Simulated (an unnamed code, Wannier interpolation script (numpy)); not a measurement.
## 2H ReSe2 monolayer: intrinsic Hall effects

How large a transverse current does the Berry curvature of 2H ReSe2 monolayer drive, and how does it follow the filling?

Program: the unnamed code. Level of theory: PBE with U = 0.75 eV on Re, plane waves, spinors with spin–orbit coupling; Wannier interpolation. Results are calculated unless marked as measured.

## (1) The starting structure

The cell holds 3 atoms: 1 Re and 2 Se. Cell: a = 3.453 Å, b = 3.453 Å, c = 16.510 Å, α = 90.0°, β = 90.0°, γ = 120.0°. own sheet built from covalent radii, 13 A of vacuum; start for a relaxation. Vacuum lies along c.

 

## (2) Coarse relaxation

The built sheet is only a guess, so atoms and in-plane cell are relaxed first, cheaply: no spin–orbit coupling and a coarse mesh. The height of the cell is held.

Input file input.yaml:

```yaml
crystal:
  lattice:
    - [3.45254, 0.0, 0.0]
    - [-1.72627, 2.989987, 0.0]
    - [0.0, 0.0, 16.51]
  atoms:
    - { symbol: Re, position: [0.0, 0.0, 0.5], spin: 2.0 }
    - { symbol: Se, position: [0.33333333, 0.66666667, 0.60629756] }
    - { symbol: Se, position: [0.33333333, 0.66666667, 0.39370244] }
magnetization:
  spin_polarized: true
kpoints:
  mp_grid: { grid: [6, 6, 1] }
scf:
  occupations: { method: fermi_dirac, width: 0.05 }
  max_iter: 100
hamiltonian:
  xc: pbe
  hubbard: { sites: [{ species: Re, l: d, u_eff: 0.75 }] }
relax:
  adjacent_minimum: "off"
  f_tol: 0.05
  max_steps: 40
  cell: { fix: [c, alpha, beta] }
```

Launch:

```bash
$ dft run input.yaml --threads 4 --pin off --max-ram 10240MiB --backend cpu --events-out ev --progress --plain --runs-dir out
```

Numbers of over 12 decimals in the logs are rounded to 6 here.

Output:

```text
Re: projections on atomic orbitals take those of the free atom [Kr 4d10 4f14] 5s2 5p6 5d5 6s2, of charge +0.00 (hamiltonian.pseudopotentials.projection_atoms); the dataset's partial waves leave at most 7.1e-5 of an orbital's norm unspanned inside its sphere
[...]
cell:  # Å, volume = 166.8636 Å³
    - [3.416190, 0.0, 0.0]
    - [-1.708095, 2.958507, 0.0]
    - [0.0, 0.0, 16.51]
  atoms:
    - { symbol: Re, position: [3.7007434429898756e-17, 3.289549685743081e-17, 0.5] }
    - { symbol: Se, position: [0.333333, 0.666667, 0.596082] }
    - { symbol: Se, position: [0.333333, 0.666667, 0.403918] }
[key lines of the parts left out:]
SCF converged after 7 iterations
Magnetization: 0.8848 μB (23.9424 up, 23.0576 down)
Free energy (F): -21805.651144 eV
Fermi energy:    2.584465 eV
P = ⅓ Tr σ = -0.0005 GPa (-0.005 kbar)
```

Wall time 13 s (4 threads of Arm Neoverse V1, shared host); peak memory 0.51 GiB; 45 s of CPU time.

The steps of the relaxation:

| step | energy less that of the first step (eV) | largest force component (eV/Å) | pressure (GPa) | volume (Å³) |
| --- | --- | --- | --- | --- |
| 1 | 0.0000 | 2.0182 | -4.99 | 170.43 |
| 2 | -0.4160 | 0.4800 | 1.10 | 165.95 |
| 3 | -0.4292 | 0.1633 | -0.29 | 166.40 |
| 4 | -0.4310 | 0.0056 | 0.04 | 166.40 |
| 5 | -0.4310 | 0.0008 | 0.00 | 166.86 |
| 6* | -0.4307 | 0.0009 | 0.00 | 166.86 |

Relaxation steps marked * repeat the geometry before them on a plane-wave basis chosen anew for their cell, so energy and pressure can jump there.

The run keeps the 12 symmetry operations that it works with, so distortions that break them were not tested.

| cell as run | before | after | change |
| --- | --- | --- | --- |
| a (Å) | 3.453 | 3.416 | -1.1 % |
| b (Å) | 3.453 | 3.416 | -1.1 % |

The atoms that moved most (Å, along periodic axes as changes of fractional coordinates times the final cell, across vacuum about the mean position):

| atom | dx | dy | dz | length |
| --- | --- | --- | --- | --- |
| Se3 | 0.000 | 0.000 | 0.169 | 0.169 |
| Se2 | 0.000 | 0.000 | -0.169 | 0.169 |

The relaxed structure:

```cif
data_structure
_symmetry_space_group_name_H-M 'P 1'
_symmetry_Int_Tables_number 1
_cell_length_a 3.4162
_cell_length_b 3.4162
_cell_length_c 16.5100
_cell_angle_alpha 90.000
_cell_angle_beta 90.000
_cell_angle_gamma 120.000
_cell_volume 166.86
loop_
_atom_site_label
_atom_site_type_symbol
_atom_site_fract_x
_atom_site_fract_y
_atom_site_fract_z
_atom_site_occupancy
Re1 Re 0.00000 0.00000 0.50000 1
Se2 Se 0.33333 0.66667 0.59608 1
Se3 Se 0.33333 0.66667 0.40392 1
```

## (3) Relaxation

A finer mesh and a tighter force limit carry the relaxation on; a new start also renews the basis for the changed cell.

input.yaml, the sections that differ from step 2:

```yaml
crystal:
  lattice:
    - [3.4161895325, 0.0, 0.0]
    - [-1.7080947663, 2.9585069193, 0.0]
    - [0.0, 0.0, 16.51]
  atoms:
    - { symbol: Re, position: [0.0, 0.0, 0.5], spin: 2.0 }
    - { symbol: Se, position: [0.3333333333, 0.6666666667, 0.5960816987] }
    - { symbol: Se, position: [0.3333333333, 0.6666666667, 0.4039183013] }
kpoints:
  mp_grid: { grid: [8, 8, 1] }
relax:
  adjacent_minimum: "off"
  f_tol: 0.01
  max_steps: 60
  cell: { fix: [c, alpha, beta] }
# magnetization, scf, hamiltonian: as in step 2
```

Output:

```text
[...]
Crystal: 3 atoms, lattice volume = 166.864 Å³
Basis set: ecut = 420 eV, 3271 PW (Γ), exchange–correlation on 48×48×240 points (8 copies of the dense FFT grid, shifted against one another)
Bands: 30, of which v1, the nominal top of the filled ones, is band 24 counted from 1 (23 counted from 0)
Symmetry: 12 space group operations
[...]
--- Relaxed structure (3 steps of the walk, 3 accepted, 1 SCFs on fresh bases) ---
[...]
cell:  # Å, volume = 167.9253 Å³
    - [3.427040, 2.89591477733588e-11, 0]
    - [-1.713520, 2.967904, 0]
    - [0, 0, 16.51]
  atoms:
    - { symbol: Re, position: [0, -2.8783559898885975e-17, 0.500000] }
    - { symbol: Se, position: [0.333333, 0.666667, 0.595386] }
    - { symbol: Se, position: [0.333333, 0.666667, 0.404614] }
[key lines of the parts left out:]
SCF converged after 9 iterations
Magnetization: 0.7941 μB (23.8971 up, 23.1029 down)
Free energy (F): -21805.661235 eV
Fermi energy:    2.572021 eV
P = ⅓ Tr σ = 0.0090 GPa (0.090 kbar)
```

It took 13 s on 4 threads; peak memory 0.52 GiB.

The steps of the relaxation:

| step | energy less that of the first step (eV) | largest force component (eV/Å) | pressure (GPa) | volume (Å³) |
| --- | --- | --- | --- | --- |
| 1 | 0.0000 | 0.0854 | -0.06 | 166.86 |
| 2 | -0.0002 | 0.0931 | 0.14 | 168.41 |
| 3 | -0.0010 | 0.0043 | 0.01 | 167.93 |
| 4* | -0.0011 | 0.0043 | 0.01 | 167.93 |

Relaxation steps marked * repeat the geometry before them on a plane-wave basis chosen anew for their cell, so energy and pressure can jump there.

Forces are held to the 12 operations that the run works with; a distortion that breaks them can't arise in this run.

| cell as run | before | after | change |
| --- | --- | --- | --- |
| a (Å) | 3.416 | 3.427 | +0.3 % |
| b (Å) | 3.416 | 3.427 | +0.3 % |

The atoms that moved most (Å, along periodic axes as changes of fractional coordinates times the final cell, across vacuum about the mean position):

| atom | dx | dy | dz | length |
| --- | --- | --- | --- | --- |
| Se2 | 0.000 | 0.000 | -0.011 | 0.011 |
| Se3 | 0.000 | 0.000 | 0.011 | 0.011 |

Final coordinates:

```xyz
3
Lattice="3.4270 0.0000 0.0000 -1.7135 2.9679 0.0000 0.0000 0.0000 16.5100" Properties=species:S:1:pos:R:3
Re    0.0000    0.0000    8.2550
Se    0.0000    1.9786    9.8298
Se    0.0000    1.9786    6.6802
```

The relaxations use PAW potentials, the runs below norm-conserving ones.

## (4) Self-consistent run

Anomalous and spin Hall currents need spin–orbit coupling here, so the states are spinors from the start. The run fixes the density and the energy scale for the windows of the Wannier step. With the coupling on, the direction of the moments lowers the symmetry and decides which components may be finite. A path through the zone is solved too, as a test for the model.

Starting order: parallel moments, majority spin along (0.00, 0.00, 1.00).

Input file input.yaml:

```yaml
crystal:
  lattice:
    - [3.4270403192, 0.0, 0.0]
    - [-1.7135201596, 2.9679039762, 0.0]
    - [0.0, 0.0, 16.51]
  atoms:
    - { symbol: Re, position: [0.0, 0.0, 0.5], spin: 2.0, spin_axis: [0.0, 0.0, 1.0] }
    - { symbol: Se, position: [0.3333333333, 0.6666666667, 0.5953856803] }
    - { symbol: Se, position: [0.3333333333, 0.6666666667, 0.4046143197] }
kpoints:
  mp_grid: { grid: [7, 7, 1] }
  band_path:
    path:
      - [0.0, 0.0, 0.0]
      - [0.5, 0.0, 0.0]
      - [0.3333333333, 0.3333333333, 0.0]
      - [0.0, 0.0, 0.0]
    npoints: 15
scf:
  occupations: { method: fermi_dirac, width: 0.05 }
  n_extra_bands: 11
  max_iter: 120
hamiltonian:
  xc: pbe
  pseudopotentials: { kind: nc_fr }
  hubbard: { sites: [{ species: Re, l: d, u_eff: 0.75 }] }
magnetization:
  noncollinear: true
  spin_orbit: true
basis:
  ecutwfc: 940.0
output:
  write_bands: true
  eigenvalues: true
checkpoint:
  write: ck
```

Output:

```text
Warning: basis.ecutwfc = 940 eV is below the records' recommended 1170.089609 eV, and the density's cutoff is lower with it unless basis.ecutrho_ratio is high enough to keep the records' density cutoff: compare with a run at a higher cutoff
[...]
Crystal: 3 atoms, lattice volume = 167.925 Å³
Basis set: ecut = 940 eV, 11033 PW (Γ)
Bands: 58, of which v1, the nominal top of the filled ones, is band 47 counted from 1 (46 counted from 0)
Symmetry: 6 space group operations + 6 with time reversal
[...]
k-points: 12 of 49 (time reversal used)
Projection manifold: j_resolved (fully-relativistic pseudo-atomic orbitals)
[...]
Starting moments: Σ|m| = 2 μB on 1 of 3 sites
[...]
SCF iter  21: F=-8962.246068 eV  HF=-8962.246068 eV  |F-HF|=4.97e-10  |Δ(HF+E_count)|=  3.80e-10  Δρ=3.10e-7  dr2=6.30e-10  dr2_m=3.08e-11  ethr=1.87e-12  |M|=2.18e-1 ∫|m|=2.36e-1 μB  |m|>n=0.0e0 m-floor=0.0e0 τ_xc=5.0e-4 mc-row=0.0e0  ⟨swp⟩=4.4  Hψ=2021  notcnv=0
SCF 1 converged in 21 iterations: F = -8962.246068 eV  dr2 = 6.30e-10
NSCF: frozen V_eff on 46 k-points
SCF converged after 21 iterations
Magnetization: |M| = 0.2183 μB,  M = (+0.0000, -0.0000, +0.2183) μB
Absolute magnetization: 0.2359 μB (∫|m|)
  site 0: m = (-0.0000, +0.0000, +0.1760) μB, |m| = 0.1760 μB  (R = 1.04 Å)
  site 1: m = (-0.0000, +0.0000, -0.0017) μB, |m| = 0.0017 μB  (R = 1.04 Å)
  site 2: m = (+0.0000, +0.0000, -0.0017) μB, |m| = 0.0017 μB  (R = 1.04 Å)
Free energy (F): -8962.246068 eV
[...]
Internal energy: -8962.227045 eV  (E = F + TS)
E sigma→0 (E₀):  -8962.236557 eV
Entropy (-TS):   -0.019023 eV (-6.341 meV/atom)
Fermi energy:    2.723168 eV
[...]
--- Hubbard shell moments (per corrected site; Tr N, ν in electrons; μ in μ_B) ---
  shell 0: Tr N=5.9858  μ_S=(-0.0000, +0.0000, +0.2079)  μ_L=(-0.0000, -0.0000, -0.1176)  μ=(-0.0000, -0.0000, +0.0904)  ν=0.1447 along (-0.000, -0.000, +1.000)
--- Band table (eV; the first three rows and the last of 12) ---
  k-point 0: bands = [... 43 lower, -0.1776, 1.0560, 1.1814, 3.6475, 3.6864, 3.9350, 3.9408, 4.1666, ... 7 higher]
  k-point 1: bands = [... 43 lower, 0.2572, 0.7865, 0.9176, 3.2902, 3.3029, 3.5755, 3.6173, 3.7862, ... 7 higher]
  k-point 2: bands = [... 43 lower, -0.0164, 0.1283, 0.2671, 2.8631, 2.9988, 3.2245, 3.3591, 3.9068, ... 7 higher]
  k-point 11: bands = [... 43 lower, -0.5320, 0.3480, 1.0372, 1.9140, 2.3151, 3.4882, 3.9906, 4.2083, ... 7 higher]
Occupation matrices written to <dir>
```

Wall time 2 min (4 threads); peak memory 3.4 GiB; 7.9 min of CPU time.

The column dr2 measures how far the density is from self-consistency, as an energy; F and HF (Harris–Foulkes) agree once it is small.

This step gave:

```
Fermi energy  : 2.723 eV
magnetization : 0.2183 μB
```

Spin moment about the atom, smooth weight 0.5 Å wide by atom:

| atom | x (μB) | y (μB) | z (μB) | size |
| --- | --- | --- | --- | --- |
| Re1 | 0.000 | 0.000 | 0.162 | 0.162 |
| Se2 | 0.000 | 0.000 | 0.004 | 0.004 |
| Se3 | 0.000 | 0.000 | 0.004 | 0.004 |

The largest moment ends at 0.16 μB, far under the largest typed one.

The cutoff lies under the one recommended for these potentials, to save time; total energies need not be converged at it.

## (5) Topological invariants

The run restarts from the converged density, follows the filled states over planes of the zone, and reads parities where the symmetry of the state allows it.

input.yaml, the sections that differ from step 4:

```yaml
kpoints:
  mp_grid: { grid: [7, 7, 1] }
checkpoint:
  read: ck
output:
  topological_invariants: true
# crystal, scf, hamiltonian, magnetization, basis: as in step 4
```

Output:

```text
[...]
Crystal: 3 atoms, lattice volume = 167.925 Å³
Basis set: ecut = 940 eV, 11033 PW (Γ)
Bands: 58, of which v1, the nominal top of the filled ones, is band 47 counted from 1 (46 counted from 0)
Symmetry: 6 space group operations + 6 with time reversal
[...]
k-points: 12 of 49 (time reversal used)
[...]
smallest direct gap kept (no minimum is searched for): 2.72e-5 eV, known to 1.0e-3 eV, at k = (0.7545, 0.8304, 0.0000) in reciprocal vectors
  plane       C
  k3 = 0      –   in a cell that reaches it, or an image of one, bands 47 and 48 are not found separated: smallest gap kept 2.72e-5 eV, known to 1.0e-3 eV, at k = (0.7545, 0.8304, 0.0000) in reciprocal vectors
[key lines of the parts left out:]
Converged-ψ floor refinement (derivative, response, wavefunction or occupation consumer): ⟨swp⟩=9.6  Hψ=2486  notcnv=0
SCF converged after 3 iterations
Magnetization: |M| = 0.2183 μB,  M = (+0.0000, +0.0000, +0.2183) μB
Free energy (F): -8962.246068 eV
Fermi energy:    2.723178 eV
```

It took 2.7 min on 4 threads; peak memory 3.4 GiB; 10 min of CPU time.

Planes of the zone:

| normal | place | result |
| --- | --- | --- |
| b3 | centre | bands touch or are unresolved |

The lowest 47 bands and the next ones touch, or come too close for this mesh to tell, so no index of the whole zone is read.

## (6) Wannier functions

Hall sums need up to millions of k-points, far too many to solve directly. Wannier functions carry the Hamiltonian from a coarse mesh to any point. States in the frozen window are kept exactly on the mesh, and the wide outer window gives the s and p orbitals states to project on.

Trial orbitals: Re 6s, Re 5d, Se 4s and Se 4p (28 spinor functions). The windows are counted from the Fermi energy of the run before: outer to 10.0 eV above it, frozen to 2.4 eV.

Changes to input.yaml since step 5:

```diff
@@ -26,3 +26,12 @@
   read: ck
+  post_process_only: true
 output:
-  topological_invariants: true
+  wannier:
+    kmesh: [5, 5, 1]
+    projections:
+      - { species: Re, l: s, shell: 6 }
+      - { species: Re, l: d, shell: 5 }
+      - { species: Se, l: s, shell: 4 }
+      - { species: Se, l: p, shell: 4 }
+    seedname: w
+    disentanglement: { window: [-13.37, 12.74], frozen_window: [-13.37, 5.09] }
```

Output:

```text
[...]
davidson cushion auto → off  (block headroom 11 ≥ Hubbard manifold empty extent 5; pin scf.eigensolver.cushion to override)
Crystal: 3 atoms, lattice volume = 167.925 Å³
Basis set: ecut = 940 eV, 11033 PW (Γ)
Bands: 58, of which v1, the nominal top of the filled ones, is band 47 counted from 1 (46 counted from 0)
Symmetry: 6 space group operations + 6 with time reversal
[...]
k-points: 12 of 49 (time reversal used)
Projection manifold: j_resolved (fully-relativistic pseudo-atomic orbitals)
[...]
SCF 1: post-processed at a frozen density
[...]
WARN: eigensolver did not converge (k=0): 2 band(s) unlocked after 20 sweeps at ethr=3.92e-12 eV (storage-precision floor; scheduled 1.00e-12 eV) (lowest unlocked band 56, counted from 0; max residual 1.33e-3 eV among the unlocked bands, 1.33e-3 eV over every band; other slots of this pass that fall short are told together in one closing line; warning suppressed until the next SCF loop or pass starts)
WARN: eigensolver did not converge in 9 slots of this pass, the one above among them; of largest residual over every band (k=7): 4 band(s) unlocked (lowest unlocked band 54, counted from 0; max residual 2.72e-3 eV among the unlocked bands, 2.72e-3 eV over every band); of lowest unlocked band (k=1): band 54
the Wannier pass solved 9 of the 25 points of its mesh, and has the states at the others by symmetry: states obtained by the crystal's operations at points that were solved too leave a residual of 6.87e-13 eV (read by the count's bands and the next), within 1.11e-5 eV
[...]
post-processed at a frozen density (a non-self-consistent diagonalisation pass)
Frozen density: held to its close (this run's Kohn–Sham map moves it by 1.004 times the closing residual that it is held to, a close tighter than 2.5e-8 e/Å³ being held as that figure; up to 4 times is held)
Magnetization: |M| = 0.2183 μB,  M = (+0.0000, -0.0000, +0.2183) μB
Absolute magnetization: 0.2359 μB (∫|m|)
  site 0: m = (+0.0000, +0.0000, +0.1760) μB, |m| = 0.1760 μB  (R = 1.04 Å)
  site 1: m = (-0.0000, -0.0000, -0.0017) μB, |m| = 0.0017 μB  (R = 1.04 Å)
  site 2: m = (+0.0000, +0.0000, -0.0017) μB, |m| = 0.0017 μB  (R = 1.04 Å)
Free energy (F): -8962.246068 eV
[...]
Internal energy: -8962.227045 eV  (E = F + TS)
E sigma→0 (E₀):  -8962.236557 eV
Entropy (-TS):   -0.019023 eV (-6.341 meV/atom)
Fermi energy:    2.723168 eV
[...]
--- Hubbard shell moments (per corrected site; Tr N, ν in electrons; μ in μ_B) ---
[...]
--- Band table (eV; the first three rows and the last of 12) ---
  k-point 0: bands = [... 43 lower, -0.1776, 1.0560, 1.1814, 3.6475, 3.6864, 3.9350, 3.9408, 4.1666, ... 7 higher]
  k-point 1: bands = [... 43 lower, 0.2572, 0.7865, 0.9176, 3.2902, 3.3029, 3.5755, 3.6173, 3.7862, ... 7 higher]
  k-point 2: bands = [... 43 lower, -0.0164, 0.1283, 0.2671, 2.8631, 2.9988, 3.2245, 3.3591, 3.9068, ... 7 higher]
  k-point 11: bands = [... 43 lower, -0.5320, 0.3480, 1.0372, 1.9140, 2.3151, 3.4882, 3.9906, 4.2083, ... 7 higher]
```

The job ended after 88 s (4 threads; peak memory 2.2 GiB; 5.7 min of CPU time).

The run warns that some states missed the solver's threshold; the test on the path below shows whether that reached the model.

The run wrote the overlaps, projections and energies for the next step.

(Continued in part 2 of 2.)

[Logs and program files are shortened in this print: banners, set-up blocks, solver, clock and traceback lines can be left out without a mark of their own.]

[Logs are printed without paths, hosts, clocks, repeated set-up lines and the standing remarks that a program may print on its own settings, such as how far it seeks lower states.]

[Hosts, paths, dates, database ids (printed as entryN), source tags and the programs' standing remarks are cut or masked in the printed files.]

[Where a cell is said to come from a database of computed structures, the database is the Materials Project.]

[Lattice constants of own cells that a recipe calls measured were typed without a cited source.]
